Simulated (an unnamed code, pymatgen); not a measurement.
## Powder indexing, worked

Radiation: neutrons of λ = 2.52 Å. One phase. Its formula is CsY3. Its calculated density is 4.59 g/cm³.

Calculated pattern (pymatgen): kinematic powder neutron diffraction, constant wavelength, bound coherent scattering lengths of natural elements, Lorentz factor 1/(sin² θ cos θ), nuclear scattering alone, no thermal factor. Listed are lines of intensity 1 or more between 10° and 90°.

```tsv
2θ (°)	I
22.137	4.2
45.160	21.3
51.324	23.8
52.312	100.0
56.551	1.5
61.055	1.1
67.033	3.9
70.729	21.2
75.950	4.6
83.374	32.6
83.749	1.5
```

**Task.** Index the lines, give the cell and say what the absences tell of the space group.

A cell with hexagonal axes accounts for every line: 1/d² = 4(h² + hk + k²)/(3a²) + l²/c². Least squares over the listed lines gives 4/(3a²) = 0.023217 and 1/c² = 0.029533 Å⁻².

| 2θ (°) | 1/d² obs | hkl | 1/d² calc |
| --- | --- | --- | --- |
| 22.137 | 0.02322 | 100 | 0.02322 |
| 45.160 | 0.09287 | 200 | 0.09287 |
| 51.324 | 0.11813 | 002 | 0.11813 |
| 52.312 | 0.12240 | 201 | 0.12240 |
| 56.551 | 0.14135 | 102 | 0.14135 |
| 61.055 | 0.16252 | 210 | 0.16252 |
| 67.033 | 0.19205 | 211 | 0.19205 |
| 70.729 | 0.21100 | 202 | 0.21100 |
| 75.950 | 0.23848 | 301 | 0.23848 |
| 83.374 | 0.27860 | 220 | 0.27860 |
| 83.749 | 0.28065 | 212 | 0.28065 |

Cell: a = 7.5782 Å, c = 5.8190 Å; volume 289.4 Å³.

In the true structure no condition holds for general hkl: the lattice is primitive. Further conditions: hhl: l=2n (conditions on zones mark glide planes, those on rows screw axes). Absences alone leave P31c, P-31c, P6_3mc, P-62c and P6_3/mmc; intensities must choose among them.

Z = ρV/(1.6605 M) = 4.59 × 289.4/(1.6605 × 399.62) = 2.00, so Z = 2.

The pattern was computed from this structure, CsY₃, P6_3/mmc (no. 194):

| site | atom | x | y | z |
| --- | --- | --- | --- | --- |
| 2d | Cs | 1/3 | 2/3 | 3/4 |
| 6h | Y | 0.1547 | 0.3093 | 1/4 |

The structure is made up (other elements in a known structure type) and was relaxed with DFT (PBEsol) in that symmetry; it need not be stable.

Measured cost of the runs behind these results (CsY3), all on 4 threads of AMD EPYC 9B45 (Zen 5), shared host:

| program | run | level | atoms | k-mesh | cutoff | wall time |
| --- | --- | --- | --- | --- | --- | --- |
| pymatgen | neutron powder pattern | – | – | – | – | 0.91 s |
| unnamed code | cell relaxation | PBEsol | 8 | 4×4×4 | 420 eV | 9.4 s |

[Logs are printed without paths, hosts, clocks, repeated set-up lines and the standing remarks that a program may print on its own settings, such as how far it seeks lower states.]

[A formula made up here can match a known compound.]
